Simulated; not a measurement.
## CdC2 (built on the sites of a database entry of MgC2), mode at Γ of 79.6i cm⁻¹, pattern of space group no. 31: energy from the parent against largest atomic shift, fitted and tested on a withheld row

System: CdC2 (built on the sites of a database entry of MgC2), mode at Γ of 79.6i cm⁻¹, pattern of space group no. 31, 2 Cd and 4 C in the cell. Cell as run: a = 3.965, b = 3.965, c = 5.913 Å, angles 90.0, 90.0, 90.0°, 6 atoms. From the study “What CdC2 (built on the sites of a database entry of MgC2) distorts into”.

Method: DFT PBE, scalar-relativistic, plane waves, norm-conserving pseudopotentials. Settings shared by all rows: cutoff 1115.67 eV. Of the 4 patterns followed to their end from this parent, this one reaches the lowest energy. Another end point lies within 1 meV/atom; how such a difference moves with mesh and cutoff was not tested. Each path keeps the symmetry of its pattern, so a lower phase may lie along a pattern not tried. The q mesh stands for a supercell only 7.9 Å across, so branches between the solved wavevectors are rough. The starting cell was built on a prototype and not taken from a measurement, so the phase need not exist.

The table, with one value held back:

| largest atomic shift (Å) | energy from the parent (meV/atom) |
| --- | --- |
| 0 | 0.000 |
| 0.04 | -0.225 |
| 0.08 | -0.844 |
| 0.14 | -2.119 |
| 0.22 | ? |
| 0.32 | 4.406 |

Fit the rows given and predict the energy from the parent at largest atomic shift = 0.22 Å.

**Law.** Measured from the parent, where it is zero, the energy is expanded in even powers of the amplitude, as for a mode whose two signs are alike. In symbols, E = c2 u² + c4 u⁴ + c6 u⁶, with energy from the parent in meV/atom.

**Fit.** Least squares on 4 rows gives c2 = -143.38, c4 = 1794.44 and c6 = 253.42.

| largest atomic shift (Å) | computed | fit | computed − fit |
| --- | --- | --- | --- |
| 0.04 | -0.225 | -0.2248 | -0.0002 |
| 0.08 | -0.844 | -0.8441 | 0.0001 |
| 0.14 | -2.119 | -2.1190 | 0.0000 |
| 0.32 | 4.406 | 4.4061 | -0.0001 |

The quadratic term is negative, so the parent is unstable along this mode; the fit's minimum lies at u = 0.199 Å, 2.85 meV/atom down.

**Prediction.** At largest atomic shift = 0.22 Å the law predicts -2.7073 meV/atom. The computed value is -2.721 meV/atom, 0.0137 below the prediction (0.5 % of it). The row lies between fitted rows, so this is an interpolation.

Wall times in the study that this comes from, which may hold more runs than are used here (PBE, CdC2, 6 atoms, cutoff 1115.7 eV), all on 8 threads of Intel Xeon 6975P-C (Granite Rapids), shared host:

| run | k-mesh | q-mesh | runs | wall time |
| --- | --- | --- | --- | --- |
| SCF | 4×4×4 | – | 1 | 0.75 s |
| cell relaxation | 6×6×4 | – | 2 | 6.3 to 11 s each |
| cell relaxation | 8×8×4 | – | 1 | 4.8 s |
| DFPT phonons | 8×8×4 | – | 1 | 83 s |
| DFPT phonons | 8×8×4 | 2×2×2 | 1 | 3.1 min |
| SCF | 8×8×4 | – | 6 | 2.1 to 6.4 s each |

[Hosts, paths, dates, database ids (printed as entryN), source tags and the programs' standing remarks are cut or masked in the printed files.]
